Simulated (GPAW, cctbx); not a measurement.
## Rb2HgRuI6: deformation density and structure factors from DFT

Question: by how much does bonding change the X-ray structure factors of Rb2HgRuI6, and what does a routine refinement make of it?

The cell comes from substitution in a known structure type and wasn't matched to any measured phase. All numbers below are calculated.

## 1. Find the equilibrium geometry

The density hangs on the geometry, so cell and atoms are relaxed first, with the symmetry held. The cutoff is set higher than for the density because stress converges slowly with plane waves.

Settings: GPAW 26.7.0, PBE, 570 eV, 2×2×2 k-points, Fermi–Dirac width 0.05 eV, BFGS to 0.03 eV/Å.

```text
cell
1.0
     0.000000000    6.340000000    6.340000000
     6.340000000    0.000000000    6.340000000
     6.340000000    6.340000000    0.000000000
Hg I Ru Rb
1 6 1 2
Direct
0.500000000 0.500000000 0.500000000
0.800000000 0.200000000 0.200000000
0.800000000 0.200000000 0.800000000
0.200000000 0.800000000 0.200000000
0.800000000 0.800000000 0.200000000
0.200000000 0.800000000 0.800000000
0.200000000 0.200000000 0.800000000
0.000000000 0.000000000 0.000000000
0.750000000 0.750000000 0.750000000
0.250000000 0.250000000 0.250000000
```

```console
$ OMP_NUM_THREADS=1 mpirun -n 4 gpaw python run.py > gpaw.log
```

```text
BFGS:    0      -25.144392        2.401033
BFGS:    1      -25.607143        1.814790
BFGS:    2      -26.323995        0.497353
BFGS:    3      -26.392307        0.285095
...
BFGS:   10      -26.834073        0.580066
BFGS:   11      -27.128975        0.300520
BFGS:   12      -27.212349        0.020091
cell  8.3106 8.3106 8.3106  60.00 60.00 60.00
volume 405.869 A^3, largest force 0.019 eV/A, largest stress 0.08 GPa
```

The cell moved far, while the k-mesh and basis were chosen for the start, so the final shape may be somewhat biased.

After 12 steps the volume has changed by -20.4 % and the energy by -2.068 eV; the largest stress left is 0.08 GPa. It took 4.9 min on 4 cores of Arm Neoverse V2 (shared host), peak memory 1.4 GiB.

Relaxed structure: Fm-3m (no. 225), a = 11.7530 Å, b = 11.7530 Å, c = 11.7530 Å, α = 90.00°, β = 90.00°, γ = 90.00°.

| atom | mult. | x | y | z |
| --- | --- | --- | --- | --- |
| Hg1 | 4 | 1/2 | 0 | 0 |
| I1 | 24 | 0.2333 | 0 | 0 |
| Ru1 | 4 | 0 | 0 | 0 |
| Rb1 | 8 | 1/4 | 1/4 | 3/4 |

## 2. The all-electron density

X-rays see the whole electron density, so the PAW density is rebuilt with its core regions. Subtracting spherical free atoms from the same code cancels the cores and leaves the deformation density Δρ, the part due to bonding.

Settings: PBE, 450 eV, 3×3×3 k-points, Fermi–Dirac width 0.05 eV; primitive cell of 10 atoms.

```console
$ OMP_NUM_THREADS=1 mpirun -n 4 gpaw python run.py > gpaw.log
```

```text
|iter:   1|       0s |  -27.733895 | -0.25 |       |
|iter:   2|       1s |  -27.513398 | -1.87 | -1.37 |
|iter:   3|       3s |  -27.030456 | -1.79 | -1.41 |
...
|iter:  11|      13s |  -26.900639c| -6.67 | -4.81c|
|iter:  12|      15s |  -26.900639c| -7.19 | -5.33c|
|iter:  13|      15s |  -26.900640c| -7.63c| -5.95c|
```

```text
grid (84, 84, 84)  electrons 516.000  moved by bonding 1.615 e
deformation density beyond 0.5 A of the nuclei: max 0.296, min -0.678 e/A^3
atom        x       y       z   Voronoi charge  moment
Hg1    0.5000  0.5000  0.5000      0.255       0.00
I 2    0.7667  0.2333  0.2333     -0.123       0.00
I 3    0.7667  0.2333  0.7667     -0.123       0.00
I 4    0.2333  0.7667  0.2333     -0.123       0.00
I 5    0.7667  0.7667  0.2333     -0.123       0.00
I 6    0.2333  0.7667  0.7667     -0.123       0.00
I 7    0.2333  0.2333  0.7667     -0.123       0.00
Ru8    0.0000  0.0000  0.0000     -0.001       0.00
Rb9    0.7500  0.7500  0.7500      0.242       0.00
Rb10   0.2500  0.2500  0.2500      0.242       0.00
mean inner potential of superposed free atoms 12.730 V
total magnetic moment 0.000 muB
```

Deformation density in a plane through the shortest contact of the I atom at the origin, in 0.01 e/Å³ (clipped at ±99); x from -1.6 to 4.3 Å, y from 2.4 down to -2.4 Å:

```text
  1   0   0   0   0   0   0   0   1   0  -1   .  -1   0   1   0
  0   0   0   0   0   0   0   0   0  -1  -4  -4  -3  -1   0   0
  0   0   0   1   1   0   0   0   0   1   3   4   3   1   0   0
  0   0   1   2   2   1   0   0   1   2   2   2   2   2   1   0
  0   0   0   2   2   0  -1   1   2   0  -6 -26  -5   0   2   1
  0  -1  -3  -1   .  -2  -3   4   2  -5   6   .   7  -6   2   3
  1  -1  -4   .   .   .  -4   5   1 -29   .   .   . -26   2   4
  0  -1  -3  -1   .  -2  -3   4   2  -6   7   .   6  -5   3   3
  0   0   0   2   2   0  -1   1   2   0  -7 -27  -5   0   2   1
  0   0   1   2   2   1   0   0   1   2   2   2   3   2   1   0
  0   0   0   1   1   0   0   0   0   1   3   4   3   1   0   0
  0   0   0   0   0   0   0   0   0  -1  -4  -4  -3  -1   0   0
  1   0   0   0   0   0   0   0   1   0  -1   .  -1   0   1   0
```

Atoms in or within 0.15 Å of the plane: I (0.0, 0.0), Ru (2.7, 0.0) Å. Dots mark points within about 0.45 Å of a nucleus; large values next to them are atomic features.

I gains most (-0.12 e) and Hg loses most (+0.26 e); I is the most electronegative element, but the order of the others doesn't follow electronegativity. Such charges fall far short of formal ones, since overlapping free atoms already put density on their neighbours. Along the shortest contact from the I atom at the map's origin, I–Ru at 2.74 Å, Δρ is +0.05 e/Å³ at the midpoint: a modest build-up. At the midpoints of other shortest contacts it is +0.01 (Hg–I, 3.13 Å) e/Å³. Point values carry grid noise of about 0.01 e/Å³. The run needed 13 iterations, 25 s.

## 3. From the density to structure factors

The Fourier components of Δρ, added to those of the free atoms, give the static X-ray structure factors; the Mott–Bethe relation turns them into the Fourier components V of the potential that fast electrons feel.

```text
static structure factors of the conventional cell: F in electrons, V (Mott-Bethe) in volts
   h  k  l      d  |F| table  |F| free   |F| DFT   change   |V| free  |V| DFT  change %
   1  1  1  6.7856    14.801    14.696    13.902   -0.793     0.541    0.438    -19.1
   0  2  0  5.8765   607.493   607.168   607.557    0.390     2.551    2.513     -1.5
   0  2  2  4.1553   355.686   355.488   353.754   -1.734     1.520    1.605      5.6
   1  3  1  3.5437   174.969   175.072   174.814   -0.258     0.406    0.415      2.3
   2  2  2  3.3928   889.387   890.235   891.832    1.597     4.997    4.945     -1.0
   0  4  0  2.9383  1707.949  1708.357  1708.256   -0.102     7.768    7.771      0.0
   1  3  3  2.6963   311.847   312.148   312.448    0.300     1.034    1.028     -0.6
   0  4  2  2.6281   500.848   500.786   500.349   -0.436     1.865    1.873      0.5
   2  4  2  2.3991   290.883   290.427   291.185    0.758     0.964    0.951     -1.3
   3  3  3  2.2619   435.016   435.314   435.853    0.539     1.491    1.483     -0.5
   1  5  1  2.2619   103.873   103.959   103.255   -0.705     0.776    0.786      1.3
   0  4  4  2.0777  1511.862  1512.242  1511.005   -1.236     5.824    5.839      0.3
   1  5  3  1.9866    33.389    33.247    33.873    0.626     0.167    0.174      4.2
   2  4  4  1.9588   432.050   431.832   431.369   -0.463     1.383    1.388      0.4
```

The largest X-ray change is -1.73 e on 022, 0.5 % of |F|. For electrons V goes as (Z − F)/g², so a change of F counts against Z − F, which is small at low angle and wherever the atoms' terms cancel: |V| of 111 moves by -19.1 % (0.54 to 0.44 V) against -5.4 % in |F|. The last three rows still change by up to 1.24 e; the table stops while the angles are still low. The tabulated Hartree–Fock atoms differ from the free DFT atoms by up to 0.85 e, so the choice of reference atom matters too.

## 4. Refining ordinary atoms against data with bonding

Routine crystallography fits spherical atoms. To see the bias, intensities are simulated from tabulated atoms plus the DFT change ΔF, so that bonding alone can misfit (26468 reflections of the full sphere, merged to the counts below, to 0.4 Å, 1 % proportional noise plus counting noise, assumed isotropic U as listed, Δρ smeared by the mean U) and refined with cctbx over different ranges.

| range | data | R1 | GooF | U Hg1 (true 0.0025) | U I1 (true 0.0029) | U Ru1 (true 0.0031) | U Rb1 (true 0.0033) | largest shift (Å) | Δρ max, min (e/Å³) |
| --- | --- | --- | --- | --- | --- | --- | --- | --- | --- |
| all data | 725 | 0.0028 | 0.97 | 0.0025 | 0.0029 | 0.0031 | 0.0033 | 0.0000 | 0.33, -0.36 |
| low resolution, d > 0.84 | 101 | 0.0018 | 0.99 | 0.0025 | 0.0029 | 0.0031 | 0.0033 | 0.0001 | 0.11, -0.20 |
| high order, d < 0.75 | 588 | 0.0032 | 0.96 | 0.0025 | 0.0029 | 0.0031 | 0.0033 | 0.0000 | 0.35, -0.26 |
| occupancies free, d > 0.7 | 163 | 0.0020 | 1.03 | 0.0025 | 0.0029 | 0.0031 | 0.0033 | 0.0001 | 0.21, -0.30 |

With all data GooF is 0.97, so at this noise the bonding hardly shows; the top residual peak lies 1.24 Å from Ru and 1.50 Å from I, between them. No U is off by more than 3 s.u. at low resolution. With Hg1 held at 1 and the scale free, the other occupancies refine to I1 1.001(0.001), Ru1 1.000(0.001) and Rb1 1.001(0.001), within three s.u. of full.

## 5. Answer

Bonding moves 1.61 e in the primitive cell of Rb2HgRuI6 and changes the structure factors of the conventional cell in the table above by at most 1.73 e (022, 0.5 %), and among reflections above 2 % of the strongest by up to 0.7 % (151). The shortest bond, I–Ru, has Δρ = +0.05 e/Å³ at its midpoint. With all data GooF is 0.97, so at this noise the bonding hardly shows. Limits: static density, frozen cores, no spin–orbit coupling.

[Outputs are excerpts: Python notices, other lines and further rows are left out; steps that failed or that the build refused (PBEsol, TPSS) are not shown.]

[Logs are printed without paths, hosts, clocks, repeated set-up lines and the standing remarks that a program may print on its own settings, such as how far it seeks lower states.]
